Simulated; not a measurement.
# Calculated records

## Photoemission of Si(111) with Cl on 75 % of the top atoms and H on the rest

The cell holds 32 atoms: 3 Cl, 5 H and 24 Si. Its edges and angles: a = 7.679 Å, b = 7.679 Å, c = 24.594 Å, α = 90.0°, β = 90.0°, γ = 60.0°. It derives from Si. How the cell was made: terminated face; group: Cl; share of top atoms: 0.75; rest: H; oxygen in back bonds: 0; lower face: H.; then relaxed. Regions: ad, 4 atoms (3 Cl and 1 H); L1, 4 atoms (4 Si); L2, 4 atoms (4 Si); L3, 4 atoms (4 Si); mid, 4 atoms (4 Si); rest, 12 atoms (8 Si and 4 H). Vacuum lies along c.

* method: DFT, PBE, plane-wave PAW, default files, scalar-relativistic
* program: unnamed code
* settings of one run: cutoff 420 eV, 3×3×1 k-mesh, Fermi-Dirac occupations, smearing width 0.02 eV, photon energies (21.2, 60, 1486.7, 5414.7) eV, gaussian fwhm 0.3 eV, lorentzian fwhm at zero 0.05 eV, lorentzian slope 0.03 eV per eV, sample temperature 20 K, light unpolarised, analyser angle 45 deg from the beam (unpolarised) or the polarisation (linear), emission gaussian fwhm 0.3 eV, emission angle 45 deg from the normal, DOS method Gaussian, spectral half width 0.05 eV, supercell matrix ([2, 0, 0], [0, 2, 0], [0, 0, 1]), paw, dipole on, PAW set soft 2
* cost: 3 runs, 8.8 min in all on 4 threads of Arm Neoverse V1, shared host (the runs of this entry)
* notes: The program’s warnings: xc potential rough in thin density. The affinity uses the Kohn–Sham gap, which is too small, so the true affinity is lower and the true ionisation potential usually higher.
* ionisation potential: 5.66 eV (upper face; lower face 4.63 eV)
* electron affinity (Kohn–Sham): 4.59 eV (slab's lowest empty level against the upper vacuum)
* Si core shifts among the listed atoms, from the last listed one: -0.04 to +0.71 eV

The valence top of Si(111) with Cl on 75 % of the top atoms and H on the rest lies 5.66 eV (upper face; lower face 4.63 eV) below the vacuum and the lowest empty level 4.59 eV below the vacuum of the upper face. Only the strongest levels a point were stored, too few to count surface states.

[Hosts, paths, dates, database ids (printed as entryN), source tags and the programs' standing remarks are cut or masked in the printed files.]

[Maps of the electrostatic potential energy from the program leave out the sawtooth potential of an applied field or a dipole correction, so their vacuum need not be flat; work functions include it.]
